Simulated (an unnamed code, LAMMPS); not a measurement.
# Cu22Zr78 (at. %) with crystalline order left by the classical run (65 atoms): cost and accuracy of settings, part 2 of 3

One fixed geometry of Cu22Zr78 (at. %) with crystalline order left by the classical run (65 atoms) is solved on a ladder of settings. A setting counts as converged where the r.m.s. difference of forces stays under 1 % of the r.m.s. force.

unnamed code; Kohn-Sham DFT, PBE, PAW (set soft_2), plane waves.

The cell: 14 Cu and 51 Zr. The quench rate of 3 K/ps is orders of magnitude faster than experiment. The network of bonds at the start is that of the classical potential that made the cell.

So far. Step 4 (Γ point alone): Forces differ from the reference by 127 meV/Å r.m.s., 55 % of their size, far over a tolerance of 1 %; the energy by +5.5 meV/atom and the pressure by +0.16 GPa. The setting is coarser than the default on purpose.

## (5) Cutoff 500 eV

A higher cutoff tests whether the basis of the reference is converged. It goes from 420 to 500 eV.

input.yaml reads:

```yaml
crystal:
  lattice:
    - [11.11984, 0.0, 0.0]
    - [0.0, 11.11984, 0.0]
    - [0.0, 0.0, 11.11984]
  atoms:
    [... the 65 atom lines of step 3 ...]
kpoints:
  mp_grid: { grid: [2, 2, 2] }
hamiltonian:
  xc: pbe
scf:
  occupations: { method: cold, width: 0.15 }
output:
  forces: true
  stress: true
  populations: true
  dos:
    method: { smearing: { sigma: 0.15 } }
    de: 0.1
    projected: { site_lists: { Cu: [Cu], Zr: [Zr] } }
  eigenvalues: true
basis:
  ecutwfc: "500 eV"
```

The run is started by

```
$ dft run input.yaml --threads 4 --pin off --max-ram 8192MiB --backend cpu --events-out ev --progress --plain --runs-dir out
```

Numbers of over 12 decimals in the logs are rounded to 6 here.

The program printed:

```text
[...]
Crystal: 65 atoms, lattice volume = 1374.978 Å³
Basis set: ecut = 500 eV, 35033 PW (Γ), exchange–correlation on 180×180×180 points (8 copies of the dense FFT grid, shifted against one another)
Bands: 527, of which v1, the nominal top of the filled ones, is band 439 counted from 1 (438 counted from 0)
Symmetry: 1 space group operations
[...]
k-points: 8
[...]
SCF iter   1: F=—  HF=-306125.620402 eV  |F-HF|=—  |Δ(HF+E_count)|=         —  Δρ=6.20e-3  dr2=2.03e0  ethr=1.77e-3  ⟨swp⟩=5.6  Hψ=13785  notcnv=0
[...]
SCF iter  10: F=—  HF=-306125.540280 eV  |F-HF|=—  |Δ(HF+E_count)|=   4.49e-8  S|Δr|=    0.00e0  Δρ=3.29e-6  dr2=1.18e-7  ethr=1.14e-11  ⟨swp⟩=9.4  Hψ=14025  notcnv=0
SCF iter  11: F=-306125.540280 eV  HF=-306125.540280 eV  |F-HF|=5.06e-9  |Δ(HF+E_count)|=   8.09e-9  S|Δr|=    0.00e0  Δρ=6.78e-7  dr2=9.08e-9  ethr=1.14e-11  ⟨swp⟩=3.0  Hψ=11255  notcnv=0
SCF 1 converged in 11 iterations: F = -306125.540280 eV  dr2 = 9.08e-9
[...]
SCF converged after 11 iterations
[...]
Free energy (F): -306125.540280 eV
[...]
Internal energy: -306125.530811 eV  (E = F + TS)
E sigma→0 (E₀):  -306125.537124 eV
Entropy (-TS):   -0.009468 eV (-0.146 meV/atom)
Fermi energy:    13.931456 eV
[...]
Σ components = -306125.540280   (vs F -306125.540280, Δ=0.00e0)
--- Forces (eV/Å), atoms counted from 1 ---
  atom   1  Cu    -0.16404039    -0.07617372    -0.01825279
  atom   2  Cu    -0.01209596    -0.25940303     0.03792027
  atom   3  Cu    -0.04606323    -0.19435984     0.14278619
  atom   4  Cu    -0.22489038    -0.15790699    -0.03887008
[...]
atom  65  Zr     0.00651163     0.11814189    -0.25556934
  max |Σ_I F_I| component: 1.68e-5 eV/Å
--- Stress (GPa, compression-positive) ---
       -0.923346       0.355457       0.393904
        0.355457      -0.819784      -0.245942
        0.393904      -0.245942      -1.415842
  P = ⅓ Tr σ = -1.0530 GPa (-10.530 kbar)
--- Band table (eV; the first three rows and the last of 8) ---
[...]
--- Löwdin populations: 65 sites ---
  site symbol       q [e]
     0     Cu     18.5825
     1     Cu     18.5973
     2     Cu     18.5828
[...]
64     Zr     12.1027
  spilling = 0.006925 (of n_electrons = 878.000000)
```

It took 2.9 min on 4 threads of AMD EPYC 9R45 (Zen 5), shared host; peak memory 7.3 GiB.

The program notes that it cut back its work space to fit the memory limit.

Forces differ from the reference by 0.18 meV/Å r.m.s., 0.077 % of their size, well within a tolerance of 1 %; the energy by -0.68 meV/atom.

## (6) Support functions low

With localised support functions most steps grow linearly with size, though the diagonalisation grows faster unless the density matrix is cut; this run measures error and cost at this size. The level low gives here a grid of 54×54×54 points and a radius of 4.14 Å.

This step: Kohn-Sham DFT, PBE, PAW (set soft_2), localised support functions (low) (unnamed code).

input.yaml, the sections that differ from step 5:

```yaml
scf:
  occupations: { method: cold, width: 0.15 }
  eigensolver: { kind: { support_functions: { accuracy: low } } }
  max_iter: 150
output:
  forces: true
  stress: true
# crystal, kpoints, hamiltonian: as in step 5
# basis: removed
```

The program printed:

```text
Warning: scf.eigensolver.kind.support_functions: disabling space-group detection — the functions' gradient is summed over unrotated k-points, so no spatial operation reduces the k-mesh or symmetrises the density; time reversal is kept, so that k and −k are solved as one point where they differ and the mesh holds both, and exact exchange and, on two spinor components, a DFT+U term hold to it where the run has them: [...]
settings of this run that can trade accuracy for cost: scf.eigensolver.kind.support_functions; scf.eigensolver.kind.support_functions.accuracy: low [...]
[...]
Crystal: 65 atoms, lattice volume = 1374.978 Å³
Basis set: ecut = 420 eV, 26961 PW (Γ), exchange–correlation on 150×150×150 points (8 copies of the dense FFT grid, shifted against one another)
Bands: 527, of which v1, the nominal top of the filled ones, is band 439 counted from 1 (438 counted from 0)
Symmetry: 1 space group operations
k-points: 8
[...]
Eigensolver: Support functions (low, 54×54×54 points, laid for a spacing of at most 0.228497 Å, radius 4.139727 Å, 2 species' potentials softened for the grid, 2 wholly corrected for its errors in the mean over positions, 2 with the egg-box correction, energy correction by stochastic trace)
[...]
SCF iter   1: F=—  HF=-306752.465085 eV  |F-HF|=—  |Δ(HF+E_count)|=         —  Δρ=9.62e-1  dr2=1.68e4  ethr=1.00e-1
[...]
SCF iter  34: F=—  HF=-306125.512108 eV  |F-HF|=—  |Δ(HF+E_count)|=   1.15e-3  S|Δr|=    0.00e0  Δρ=6.06e-5  dr2=4.24e-5  ethr=1.26e-8  κ⁻¹=4.7e-4(r=7)
SCF iter  35: F=-306125.513137 eV  HF=-306125.513149 eV  |F-HF|=1.22e-5  |Δ(HF+E_count)|=   1.04e-3  S|Δr|=    0.00e0  Δρ=3.03e-5  dr2=9.69e-6  ethr=4.82e-9
SCF 1 converged in 35 iterations: F = -306125.544515 eV  dr2 = 9.69e-6
[...]
SCF converged after 35 iterations
[...]
Free energy (F): -306125.544515 eV
[...]
Internal energy: -306125.535626 eV  (E = F + TS)
E sigma→0 (E₀):  -306125.541552 eV
Entropy (-TS):   -0.008889 eV (-0.137 meV/atom)
Fermi energy:    13.931708 eV
[...]
Σ components = -306125.544515   (vs F -306125.544515, Δ=0.00e0)
--- Forces (eV/Å), atoms counted from 1 ---
  atom   1  Cu    -0.16414581    -0.07549561    -0.01824512
  atom   2  Cu    -0.01226195    -0.26007332     0.03810493
  atom   3  Cu    -0.04596798    -0.19454119     0.14260786
  atom   4  Cu    -0.22489602    -0.15759841    -0.03898055
[...]
atom  65  Zr     0.00696299     0.11882676    -0.25581966
  max |Σ_I F_I| component: 5.93e-3 eV/Å
--- Stress (GPa, compression-positive) ---
       -0.915680       0.355416       0.393953
        0.355416      -0.812109      -0.246044
        0.393953      -0.246043      -1.407856
  P = ⅓ Tr σ = -1.0452 GPa (-10.452 kbar)
--- Band table (eV; the first three rows and the last of 8) ---
[...]
guard bands above this table: 72 of the run's 527 bands (output.publish_guard_bands: true publishes all)
[...]
```

Elapsed: 4 min, on 4 threads; peak memory 3.7 GiB; 15 min of CPU time.

The program notes that the band table was not solved further than the SCF left it and it switched symmetry off.

Keys that differ from the reference: support_functions.accuracy = "low" and scf.max_iter = 150.

Forces differ from the reference by 0.55 meV/Å r.m.s., 0.24 % of their size, well within a tolerance of 1 %; the energy by -0.75 meV/atom. It took 4 min and 35 cycles; the reference's time can't be set against it, since the two runs asked for unlike analyses. The two runs also began from different starting densities, which bears on cycles and time.

## (7) Functional LDA

LDA has no gradient correction and tends to overbind.

This step: Kohn-Sham DFT, LDA, PAW (set soft_2), plane waves (unnamed code).

input.yaml, the sections that differ from step 6:

```yaml
hamiltonian:
  xc: lda
scf:
  occupations: { method: cold, width: 0.15 }
output:
  forces: true
  stress: true
  populations: true
  dos:
    method: { smearing: { sigma: 0.08 } }
    de: 0.1
    projected: { site_lists: { Cu: [Cu], Zr: [Zr] } }
  eigenvalues: true
# crystal, kpoints: as in step 6
```

The program printed:

```text
[...]
Crystal: 65 atoms, lattice volume = 1374.978 Å³
Basis set: ecut = 420 eV, 26961 PW (Γ)
Bands: 527, of which v1, the nominal top of the filled ones, is band 439 counted from 1 (438 counted from 0)
Symmetry: 1 space group operations
[...]
k-points: 8
[...]
SCF iter   1: F=—  HF=-299725.899971 eV  |F-HF|=—  |Δ(HF+E_count)|=         —  Δρ=9.46e-3  dr2=2.22e0  ethr=1.77e-3  ⟨swp⟩=5.4  Hψ=13736  notcnv=0
[...]
SCF iter   9: F=—  HF=-299725.744041 eV  |F-HF|=—  |Δ(HF+E_count)|=   5.29e-7  S|Δr|=    0.00e0  Δρ=7.86e-6  dr2=6.83e-7  ethr=5.03e-10  ⟨swp⟩=2.0  Hψ=7329  notcnv=0
SCF iter  10: F=-299725.744041 eV  HF=-299725.744041 eV  |F-HF|=7.11e-8  |Δ(HF+E_count)|=   1.14e-7  S|Δr|=    0.00e0  Δρ=2.30e-6  dr2=6.41e-8  ethr=1.14e-11  ⟨swp⟩=7.0  Hψ=15306  notcnv=0
SCF 1 converged in 10 iterations: F = -299725.744041 eV  dr2 = 6.41e-8
[...]
SCF converged after 10 iterations
[...]
Free energy (F): -299725.744041 eV
[...]
Internal energy: -299725.733145 eV  (E = F + TS)
E sigma→0 (E₀):  -299725.740409 eV
Entropy (-TS):   -0.010896 eV (-0.168 meV/atom)
Fermi energy:    13.636856 eV
[...]
Σ components = -299725.744041   (vs F -299725.744041, Δ=0.00e0)
--- Forces (eV/Å), atoms counted from 1 ---
  atom   1  Cu    -0.14402395    -0.07036370    -0.02608607
  atom   2  Cu    -0.04202753    -0.26017941     0.04885051
  atom   3  Cu    -0.03086229    -0.19469056     0.20368716
  atom   4  Cu    -0.14470053    -0.08534714     0.00619066
[...]
atom  65  Zr    -0.01867168     0.21595595    -0.32560695
  max |Σ_I F_I| component: 4.51e-5 eV/Å
--- Stress (GPa, compression-positive) ---
       -8.078088       0.308403       0.361793
        0.308403      -8.010317      -0.241957
        0.361793      -0.241957      -8.532716
  P = ⅓ Tr σ = -8.2070 GPa (-82.070 kbar)
--- Band table (eV; the first three rows and the last of 8) ---
[...]
--- Löwdin populations: 65 sites ---
  site symbol       q [e]
     0     Cu     18.5944
     1     Cu     18.6094
     2     Cu     18.5943
[...]
64     Zr     12.1018
  spilling = 0.006611 (of n_electrons = 878.000000)
```

Run time: 1.8 min. Hardware: 4 threads; peak memory 5.8 GiB; 6.7 min of CPU time.

Forces differ from the reference by 41 meV/Å r.m.s., 18 % of their size; the pressure by -7.2 GPa.

## (8) Cutoff 250 eV

The basis is cut, and this run measures the price in accuracy. It goes from 420 to 250 eV.

This step: Kohn-Sham DFT, PBE, PAW (set soft_2), plane waves (unnamed code).

input.yaml, the sections that differ from step 7:

```yaml
hamiltonian:
  xc: pbe
output:
  forces: true
  stress: true
  populations: intrinsic
  dos:
    method: { smearing: { sigma: 0.1 } }
    de: 0.1
    projected: { site_lists: { Cu: [Cu], Zr: [Zr] } }
  eigenvalues: true
basis:
  ecutwfc: "250 eV"
# crystal, kpoints, scf: as in step 7
```

The program printed:

```text
Warning: basis.ecutwfc = 250 eV is below the records' recommended 420 eV, and the density's cutoff is lower with it unless basis.ecutrho_ratio is high enough to keep the records' density cutoff: compare with a run at a higher cutoff
[...]
Crystal: 65 atoms, lattice volume = 1374.978 Å³
Basis set: ecut = 250 eV, 12293 PW (Γ), exchange–correlation on 120×120×120 points (8 copies of the dense FFT grid, shifted against one another)
Bands: 527, of which v1, the nominal top of the filled ones, is band 439 counted from 1 (438 counted from 0)
Symmetry: 1 space group operations
[...]
k-points: 8
[...]
SCF iter   1: F=—  HF=-306086.782207 eV  |F-HF|=—  |Δ(HF+E_count)|=         —  Δρ=2.14e-2  dr2=4.93e0  ethr=1.77e-3  ⟨swp⟩=5.6  Hψ=13383  notcnv=0
[...]
SCF iter  10: F=-306083.229613 eV  HF=-306083.229613 eV  |F-HF|=3.84e-8  |Δ(HF+E_count)|=   1.37e-8  S|Δr|=    0.00e0  Δρ=1.99e-6  dr2=4.29e-8  ethr=1.14e-11  ⟨swp⟩=8.0  Hψ=13740  notcnv=0
SCF 1 converged in 10 iterations: F = -306083.229613 eV  dr2 = 4.29e-8
[...]
SCF converged after 10 iterations
[...]
Free energy (F): -306083.229613 eV
[...]
Internal energy: -306083.223568 eV  (E = F + TS)
E sigma→0 (E₀):  -306083.227598 eV
Entropy (-TS):   -0.006045 eV (-0.093 meV/atom)
Fermi energy:    13.906007 eV
[...]
--- Forces (eV/Å), atoms counted from 1 ---
  atom   1  Cu    -0.13751038    -0.06324687    -0.02136404
  atom   2  Cu    -0.01257743    -0.26837754    -0.04236730
  atom   3  Cu    -0.01410635    -0.18285715     0.12724762
  atom   4  Cu    -0.11453262    -0.11724836     0.11749407
  atom   5  Cu    -0.06591355    -0.15579001     0.07986462
  atom   6  Cu     0.11705057    -0.00785250     0.04343194
  atom   7  Cu     0.12069623    -0.04785109    -0.18114134
  atom   8  Cu     0.04234440    -0.32974737    -0.06809449
  atom   9  Cu    -0.27579222    -0.00202603    -0.24527111
  atom  10  Cu    -0.02355490    -0.19331092    -0.30655251
  atom  11  Cu     0.01469557     0.06689089    -0.04711522
  atom  12  Cu    -0.01752472    -0.23293811    -0.42532048
  atom  13  Cu     0.00144312    -0.01861076    -0.01170295
  atom  14  Cu     0.03892139    -0.06217308     0.13853166
[...]
atom  64  Zr    -0.08012233     0.05747899     0.28713958
  atom  65  Zr     0.05927547    -0.04433158    -0.17073812
  max |Σ_I F_I| component: 8.11e-6 eV/Å
--- Stress (GPa, compression-positive) ---
       -0.422391       0.450296       0.289457
        0.450296      -0.256003      -0.192816
        0.289457      -0.192816      -0.885552
  P = ⅓ Tr σ = -0.5213 GPa (-5.213 kbar)
--- Band table (eV; the first three rows and the last of 8) ---
[...]
--- intrinsic populations: 65 sites ---
  site symbol       q [e]
     0     Cu     18.6452
     1     Cu     18.6623
     2     Cu     18.6447
[...]
64     Zr     12.2291
  spilling = -0.000000 (of n_electrons = 878.000000)
```

It took 52 s on 4 threads; peak memory 5.7 GiB; 3.3 min of CPU time.

The program notes that the cutoff lies under the one recommended for these potentials.

Forces differ from the reference by 60 meV/Å r.m.s., 26 % of their size, far over a tolerance of 1 %; the energy by +650 meV/atom and the pressure by +0.53 GPa. The setting is coarser than the default on purpose.

## (9) What each setting buys

Each row is set against the plane-wave reference (Kohn-Sham DFT, PBE, PAW (set soft_2), plane waves; r.m.s. force component 0.229 eV/Å). Energies are set beside the reference only for runs with its functional, potentials and electron count. The program adds a Pulay correction for the finite basis to its stress, so pressure follows the cutoff otherwise than in a code without one. Times are for 4 threads of AMD EPYC 9R45 (Zen 5), shared host. The reference's time includes the DOS and grids, which some other runs skip.

```csv
run,"Δ force, r.m.s. (meV/Å)",share of r.m.s. force (%),Δ energy (meV/atom),Δ pressure (GPa),cycles,time,host memory (GiB)
reference,-,-,-,-,11,2.4 min,5.9
Γ point alone,127,55.3,5.52,0.165,11,11 s,2.3
cutoff 500 eV,0.176,0.0768,-0.681,-0.0022,11,2.9 min,7.3
support functions low,0.545,0.237,-0.746,0.0056,35,4 min,3.7
functional LDA,41.1,17.9,-,-7.16,10,1.8 min,5.8
cutoff 250 eV,59.6,26.0,650,0.529,10,52 s,5.7
```

## (10) What the reference run shows

The comparisons rest on this run, so its electronic structure is set out here.

Neighbours are counted within 3.73 Å (Zr-Zr), 3.73 Å (Zr-Cu), 2.93 Å (Cu-Cu), cutoffs set anew for this text.

Length of the force by element and coordination:

| element | coordination | atoms | mean length of the force (eV/Å) | spread | least | most |
| --- | --- | --- | --- | --- | --- | --- |
| Cu | all | 14 | 0.250 | 0.105 | 0.0329 | 0.409 |
| Cu | 9 | 3 | 0.192 | 0.0686 | 0.0989 | 0.263 |
| Cu | 10 | 9 | 0.270 | 0.117 | 0.0329 | 0.409 |
| Cu | 11 | 2 | 0.246 | 0.0324 | 0.213 | 0.278 |
| Zr | all | 51 | 0.391 | 0.167 | 0.0965 | 0.77 |
| Zr | 11 | 8 | 0.406 | 0.109 | 0.282 | 0.625 |
| Zr | 12 | 18 | 0.465 | 0.166 | 0.126 | 0.77 |
| Zr | 13 | 19 | 0.320 | 0.152 | 0.0965 | 0.552 |
| Zr | 14 | 6 | 0.376 | 0.183 | 0.193 | 0.730 |

Density of states as counts of states in windows of 1 eV (from the Fermi level), total and the larger projections:

```csv
from (eV),to (eV),total,Zr d,Cu d,Zr s
-18,-7,0.0,0.0,0.0,0.0
-7,-6,0.6,0.0,0.0,0.4
-6,-5,6.3,0.4,0.1,3.7
-5,-4,16.6,3.2,2.0,6.1
-4,-3,133.4,16.9,104.4,8.5
-3,-2,55.6,21.9,20.4,11.0
-2,-1,62.8,49.1,4.4,6.4
-1,0,82.6,69.3,3.3,4.6
0,1,81.0,68.2,2.0,4.1
```

Between -26 and -18 eV lie 4 more states.

The stored curve holds about 362 of the 878 electrons; the rest, give or take the few that broadening carries across the Fermi level, lie in deeper levels below its range.

The levels nearest the highest filled one (over half full), pooled over k-points and spins:

| level less the highest filled one (eV) | occupation |
| --- | --- |
| -0.0059 | 1.06 |
| -0.0035 | 1.04 |
| -0.0013 | 1.02 |
| -0.0011 | 1.02 |
| -5.0e-4 | 1.01 |
| 0 | 1.01 |
| 0.0024 | 0.982 |
| 0.007 | 0.938 |
| 0.0088 | 0.921 |
| 0.0151 | 0.86 |
| 0.0164 | 0.848 |
| 0.0173 | 0.84 |

Valence density in the bc plane at fractional x = 0.741, with atoms of Cu and Zr within 0.2 Å of it. It is the smooth field of the valence electrons, not physical close to the nuclei.

Ten steps, logarithmic in the rise over the least value, from '_' (0 e/Å³) to '@' (42 e/Å³), each cell a mean:
```
__________________________________..::::..________--##%%**::__
__________..::::..__________________________________::--::____
________..--======::__________________________________________
________..========--________......____________________________
__________::====--::____..::====--::__________________________
____________......______..========--______::--::..____________
________________________..--======::____..--++==..____________
__________________________..::::..______..::--::..____________
__..::--::..________________________________..________________
__::======--..________________________________________________
__::======--..______________________________________....______
__..::----..________..::::..______________________........____
____________________::----::..____________________......______
____________________..::::..______________..__________________
______________________________________..--++==::______________
....__________________________________::**@@%%==..________..::
==::..________________________________..++%%##--..______::====
==--..__________________________________..::::..________--====
==::..________..::::::..________________________________::====
....__________--======::..________________________________..::
____________..--======--..________......______________________
______________::--==--::________::--====--..__________..______
________________......__________--========..______..==++==..__
________________________________::======--..____..--%%@@##--__
```
Columns run along b (11.1 Å), rows up along c (11.1 Å). Atoms in or near the plane, at fractional coordinates: Cu at (0.87, 0.00), Cu at (0.69, 0.33), Zr at (0.60, 0.05), Zr at (0.23, 0.85), Zr at (0.30, 0.15), Zr at (0.98, 0.26), Zr at (0.48, 0.76).

(Part 2 of 3 ends here.)

[Logs are printed without paths, hosts, clocks, repeated set-up lines and the standing remarks that a program may print on its own settings, such as how far it seeks lower states.]

[Hosts, paths, dates, database ids (printed as entryN), source tags and the programs' standing remarks are cut or masked in the printed files.]
